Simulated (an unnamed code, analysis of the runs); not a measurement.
# Scatterers in a linear Ge chain, part 4 of 5

Aim: how strongly do single defects scatter electrons in this chain?

unnamed code; DFT PBE, plane waves, PAW; relaxation of a chain's period (the session's first sound run).

So far, transmission at the energy nearest the Fermi level, one spin: step 5 (the open system, 16 atoms, defect CN placed at the side, top site) 1.73; step 7 (transmission between the leads, 14 atoms, defect one atom moved sideways, not …) 2.83.

**8. Conductance and thermopower from T(E), 14 atoms**

This step: Landauer integrals over the computed T(E), interpolated linearly between its energies (analysis of the runs above).

This step gave:

* conductance at 300 K, interpolated from T(E): 2.832 G₀
* thermopower at 300 K: -0.6902 μV/K
* Lorenz number over L0: 0.9986

T(E) held rigid; rough near sharp steps of T(E). Table of conductance at 300 K by shift of the leads' level:

shift of the leads' level (eV), conductance at 300 K (G₀) and a bar from the least value:
```
    -1.65       0.68 ##
    -1.55       0.66 ##
    -1.40       0.61 #
    -1.30       0.57 #
    -1.20       0.53 
    -1.10       0.93 #####
    -0.95       1.96 ##################
    -0.85       2.21 #####################
    -0.75       2.36 #######################
    -0.65       2.46 ########################
    -0.50       2.58 ##########################
    -0.40       2.65 ##########################
    -0.30       2.71 ###########################
    -0.15       2.78 ############################
    -0.05       2.82 #############################
     0.05       2.84 #############################
     0.15       2.87 #############################
     0.30       2.89 #############################
     0.40       2.91 ##############################
     0.50       2.92 ##############################
     0.65       2.93 ##############################
     0.75       2.93 ##############################
     0.85       2.93 ##############################
     0.95       2.93 ##############################
     1.10       2.92 ##############################
     1.20       2.91 ##############################
     1.30       2.89 #############################
     1.40       2.87 #############################
     1.55       2.83 #############################
     1.65       2.80 ############################
```

T(E) held rigid; rough near sharp steps of T(E). Thermopower at 300 K against shift of the leads' level:

shift of the leads' level (eV), thermopower at 300 K (μV/K) and a bar from the least value:
```
    -1.65        2.2 ############################
    -1.55        2.8 #############################
    -1.45        3.8 #############################
    -1.40        4.4 #############################
    -1.30        6.0 ##############################
    -1.20       -6.7 #########################
    -1.10      -66.6 
    -1.05      -42.6 ##########
    -0.95      -13.3 ######################
    -0.85       -6.2 #########################
    -0.75       -3.6 ##########################
    -0.65       -2.7 ##########################
    -0.60       -2.5 ##########################
    -0.50       -2.2 ###########################
    -0.40       -1.8 ###########################
    -0.30       -1.5 ###########################
    -0.20       -1.2 ###########################
    -0.15       -1.0 ###########################
    -0.05       -0.8 ###########################
     0.05       -0.6 ###########################
     0.15       -0.5 ###########################
     0.20       -0.5 ###########################
     0.30       -0.4 ###########################
     0.40       -0.3 ###########################
     0.50       -0.3 ###########################
     0.60       -0.2 ###########################
     0.65       -0.1 ###########################
     0.75       -0.1 ###########################
     0.85        0.0 ############################
     0.95        0.1 ############################
     1.05        0.2 ############################
     1.10        0.3 ############################
     1.20        0.4 ############################
     1.30        0.5 ############################
     1.40        0.6 ############################
     1.45        0.6 ############################
     1.55        0.7 ############################
     1.65        0.8 ############################
```

The two levels move by half the bias each and T(E) is held rigid. Current from the zero-bias T(E) against bias:

| bias (V) | current from the zero-bias T(E) (μA) |
| --- | --- |
| 0.000 | 0 |
| 0.100 | 21.9 |
| 0.200 | 43.9 |
| 0.300 | 65.8 |
| 0.400 | 87.6 |
| 0.500 | 109 |
| 0.600 | 131 |
| 0.700 | 153 |
| 0.800 | 174 |
| 0.900 | 196 |
| 1.000 | 217 |
| 1.100 | 239 |
| 1.200 | 260 |
| 1.300 | 281 |
| 1.400 | 301 |
| 1.500 | 322 |
| 1.600 | 342 |
| 1.700 | 362 |
| 1.800 | 382 |
| 1.900 | 401 |
| 2.000 | 420 |

The thermopower is -0.690 μV/K. The Lorenz ratio is 1.00, where the Wiedemann-Franz law gives 1. Moving the level by up to 0.1 eV either way gives -0.89 to -0.55 μV/K.

**9. Relaxing the junction, 14 atoms, spin none, defect one Ge replaced by Cd**

This step: DFT PBE, plane waves, PAW; relaxation of a junction in a chain, ends held (unnamed code).

System of this step: linear Ge chain, one Ge replaced by Cd. The cell holds 14 atoms: 13 Ge and 1 Cd. Its edges and angles: a = 7.500 Å, b = 7.500 Å, c = 33.414 Å, α = 90.0°, β = 90.0°, γ = 90.0°. Regions: held atoms, 7 atoms (7 Ge); free atoms, 7 atoms (6 Ge and 1 Cd). Vacuum lies along a and b. The structure's axis is c.

7 atoms at the defect are free to relax, while 7 stay where the perfect chain has them, so that the ends still repeat as a lead.

File input.yaml:

```yaml
crystal:
  lattice:
    - [7.5, 0.0, 0.0]
    - [0.0, 7.5, 0.0]
    - [0.0, 0.0, 33.4137445372]
  atoms:
    - { symbol: Ge, position: [0.5, 0.5, 0.0] }
    - { symbol: Ge, position: [0.5, 0.5, 0.070505085] }
    - { symbol: Ge, position: [0.5, 0.5, 0.14101017] }
    - { symbol: Ge, position: [0.5, 0.5, 0.211515255] }
    - { symbol: Ge, position: [0.5, 0.5, 0.28202034] }
    - { symbol: Ge, position: [0.5, 0.5, 0.352525425] }
    - { symbol: Ge, position: [0.5, 0.5, 0.423030509] }
    - { symbol: Cd, position: [0.5, 0.5, 0.5] }
    - { symbol: Ge, position: [0.5, 0.5, 0.576969491] }
    - { symbol: Ge, position: [0.5, 0.5, 0.647474575] }
    - { symbol: Ge, position: [0.5, 0.5, 0.71797966] }
    - { symbol: Ge, position: [0.5, 0.5, 0.788484745] }
    - { symbol: Ge, position: [0.5, 0.5, 0.85898983] }
    - { symbol: Ge, position: [0.5, 0.5, 0.929494915] }
kpoints:
  mp_grid: { grid: [1, 1, 2] }
scf:
  occupations: { method: fermi_dirac, width: 0.05 }
hamiltonian:
  xc: pbe
relax:
  constraints: [{ sites: [0, 1, 2, 3, 11, 12, 13] }]
  f_tol: 0.03
  max_steps: 40
```

Launch:

```bash
dft run input.yaml --threads 4 --pin off --max-ram 8192MiB --backend cpu --events-out ev --progress --plain --runs-dir out
```

Numbers of over 12 decimals in the logs are rounded to 6 here.

The log of the run:

```text
[...]
Crystal: 14 atoms, lattice volume = 1879.523 Å³
Basis set: ecut = 420 eV, 36783 PW (Γ), exchange–correlation on 108×108×450 points (8 copies of the dense FFT grid, shifted against one another)
Bands: 122, of which v1, the nominal top of the filled ones, is band 101 counted from 1 (100 counted from 0)
Symmetry: 16 space group operations
[...]
k-points: 2
[...]
SCF iter   1: F=—  HF=-64068.181560 eV  |F-HF|=—  |Δ(HF+E_count)|=         —  Δρ=2.88e-3  dr2=1.09e0  ethr=1.77e-3  ⟨swp⟩=6.0  Hψ=864  notcnv=0  defer=2
[...]
SCF iter   7: F=-64068.142747 eV  HF=-64068.142750 eV  |F-HF|=3.04e-6  |Δ(HF+E_count)|=   1.24e-5  Δρ=1.04e-5  dr2=7.23e-6  ethr=1.11e-8  ⟨swp⟩=4.0  Hψ=712  notcnv=0
SCF 1 converged in 7 iterations: F = -64068.142747 eV  dr2 = 7.23e-6
[...]
relax step   1: F+E_penalty+E_count = -64068.14274698 eV  Δ(F+E_penalty+E_count) = +0.000e0 eV  max|allowed force component| = 1.023e0 eV/Å  Δτ_max = 0.0000 Å  (7 SCF iters, dr2 threshold 2.25e-5 eV, accepted)
[...]
SCF iter   5: F=-64068.239771 eV  HF=-64068.239795 eV  |F-HF|=2.49e-5  |Δ(HF+E_count)|=   4.04e-5  Δρ=2.50e-5  dr2=3.67e-5  ethr=3.24e-8  ⟨swp⟩=2.0  Hψ=775  notcnv=0
SCF 2 converged in 5 iterations: F = -64068.239771 eV  dr2 = 3.67e-5
relax step   2: F+E_penalty+E_count = -64068.23977056 eV  Δ(F+E_penalty+E_count) = -9.702e-2 eV  max|allowed force component| = 3.238e-1 eV/Å  Δτ_max = 0.0513 Å  (5 SCF iters, dr2 threshold 6.54e-5 eV, accepted)
SCF iter   1: F=—  HF=-64068.251788 eV  |F-HF|=—  |Δ(HF+E_count)|=         —  Δρ=5.77e-4  dr2=6.86e-2  ethr=1.43e-4  ⟨swp⟩=2.5  Hψ=384  notcnv=0  defer=17
[...]
SCF iter   6: F=-64068.247362 eV  HF=-64068.247363 eV  |F-HF|=9.78e-7  |Δ(HF+E_count)|=   2.02e-7  Δρ=6.00e-6  dr2=1.08e-6  ethr=3.24e-9  ⟨swp⟩=3.0  Hψ=863  notcnv=0
SCF 3 converged in 6 iterations: F = -64068.247362 eV  dr2 = 1.08e-6
relax step   3: F+E_penalty+E_count = -64068.24736162 eV  Δ(F+E_penalty+E_count) = -7.591e-3 eV  max|allowed force component| = 4.690e-2 eV/Å  Δτ_max = 0.0206 Å  (6 SCF iters, dr2 threshold 6.55e-6 eV, accepted)
SCF iter   1: F=—  HF=-64068.247782 eV  |F-HF|=—  |Δ(HF+E_count)|=         —  Δρ=5.47e-5  dr2=1.78e-4  ethr=9.63e-6  ⟨swp⟩=2.0  Hψ=317  notcnv=0  defer=17
[...]
SCF iter   5: F=-64068.247531 eV  HF=-64068.247531 eV  |F-HF|=5.25e-9  |Δ(HF+E_count)|=   4.75e-8  Δρ=7.63e-7  dr2=1.96e-8  ethr=4.95e-11  ⟨swp⟩=4.5  Hψ=725  notcnv=0
SCF 4 converged in 5 iterations: F = -64068.247531 eV  dr2 = 1.96e-8
relax step   4: F+E_penalty+E_count = -64068.24753058 eV  Δ(F+E_penalty+E_count) = -1.690e-4 eV  max|allowed force component| = 3.507e-3 eV/Å  Δτ_max = 0.0037 Å  (5 SCF iters, accepted)
SCF converged after 5 iterations
Free energy (F): -64068.247531 eV
[...]
Internal energy: -64068.145679 eV  (E = F + TS)
E sigma→0 (E₀):  -64068.196605 eV
Entropy (-TS):   -0.101852 eV (-7.275 meV/atom)
Fermi energy:    -2.466910 eV
[...]
--- Forces (eV/Å), atoms counted from 1 ---
  atom   1  Ge     0.00000000     0.00000000     0.00000000
  atom   2  Ge     0.00000000     0.00000000    -0.18325033
  atom   3  Ge    -0.00000000    -0.00000000     0.20245680
  atom   4  Ge     0.00000000     0.00000000    -0.06705491
  atom   5  Ge    -0.00000000     0.00000000    -0.00062668
  atom   6  Ge     0.00000000     0.00000000     0.00233666
  atom   7  Ge     0.00000000     0.00000000     0.00350720
  atom   8  Cd     0.00000000     0.00000000     0.00000000
  atom   9  Ge     0.00000000     0.00000000    -0.00350720
  atom  10  Ge     0.00000000    -0.00000000    -0.00233666
  atom  11  Ge    -0.00000000     0.00000000     0.00062668
  atom  12  Ge     0.00000000    -0.00000000     0.06705491
  atom  13  Ge    -0.00000000     0.00000000    -0.20245680
  atom  14  Ge     0.00000000     0.00000000     0.18325033
  max |Σ_I F_I| component: 2.88e-25 eV/Å
--- Relaxed structure (4 steps of the walk, 4 accepted, 0 SCFs on fresh bases) ---
  F+E_penalty+E_count = -64068.24753058 eV   max|allowed force component| = 3.507e-3 eV/Å
  atoms:
    - { symbol: Ge, position: [0.5, 0.5, 0.0] }
    - { symbol: Ge, position: [0.5, 0.5, 0.070505085] }
    - { symbol: Ge, position: [0.5, 0.5, 0.14101017] }
    - { symbol: Ge, position: [0.5, 0.5, 0.211515] }
    - { symbol: Ge, position: [0.5, 0.5, 0.282457] }
    - { symbol: Ge, position: [0.5, 0.5, 0.353846] }
    - { symbol: Ge, position: [0.5, 0.5, 0.421379] }
    - { symbol: Cd, position: [0.5, 0.5, 0.500000] }
    - { symbol: Ge, position: [0.5, 0.5, 0.578621] }
    - { symbol: Ge, position: [0.5, 0.5, 0.646154] }
    - { symbol: Ge, position: [0.5, 0.5, 0.717543] }
    - { symbol: Ge, position: [0.5, 0.5, 0.788485] }
    - { symbol: Ge, position: [0.5, 0.5, 0.85898983] }
    - { symbol: Ge, position: [0.5, 0.5, 0.929495] }
```

Run time: 22 s. Hardware: 4 threads of Arm Neoverse V1, shared host; peak memory 2.5 GiB; 85 s of CPU time.

Relaxation path:

| step | energy less that of the first step (eV) | largest force component (eV/Å) |
| --- | --- | --- |
| 1 | 0.0000 | 1.0233 |
| 2 | -0.0970 | 0.3238 |
| 3 | -0.1046 | 0.0469 |
| 4 | -0.1048 | 0.0035 |

Forces are held to the 16 operations that the run works with; a distortion that breaks them can't arise in this run.

The atoms that moved most (Å):

| atom | dx | dy | dz | length |
| --- | --- | --- | --- | --- |
| Ge7 | 0.000 | 0.000 | -0.055 | 0.055 |
| Ge9 | 0.000 | 0.000 | 0.055 | 0.055 |
| Ge10 | 0.000 | 0.000 | -0.044 | 0.044 |
| Ge6 | 0.000 | 0.000 | 0.044 | 0.044 |
| Ge11 | 0.000 | 0.000 | -0.015 | 0.015 |
| Ge5 | 0.000 | 0.000 | 0.015 | 0.015 |

This step gave:

```yaml
energy_at_zero_smearing: -64068.1966 eV
```

The largest force component on a free atom ends at 0.004 eV/Å, under the limit of 0.03. Cd ends nearest to Ge at 2.63 Å and Ge at 2.63 Å.

[end of part 4 of 5]

[Logs are printed without paths, hosts, clocks, repeated set-up lines and the standing remarks that a program may print on its own settings, such as how far it seeks lower states.]

[Hosts, paths, dates, database ids (printed as entryN), source tags and the programs' standing remarks are cut or masked in the printed files.]
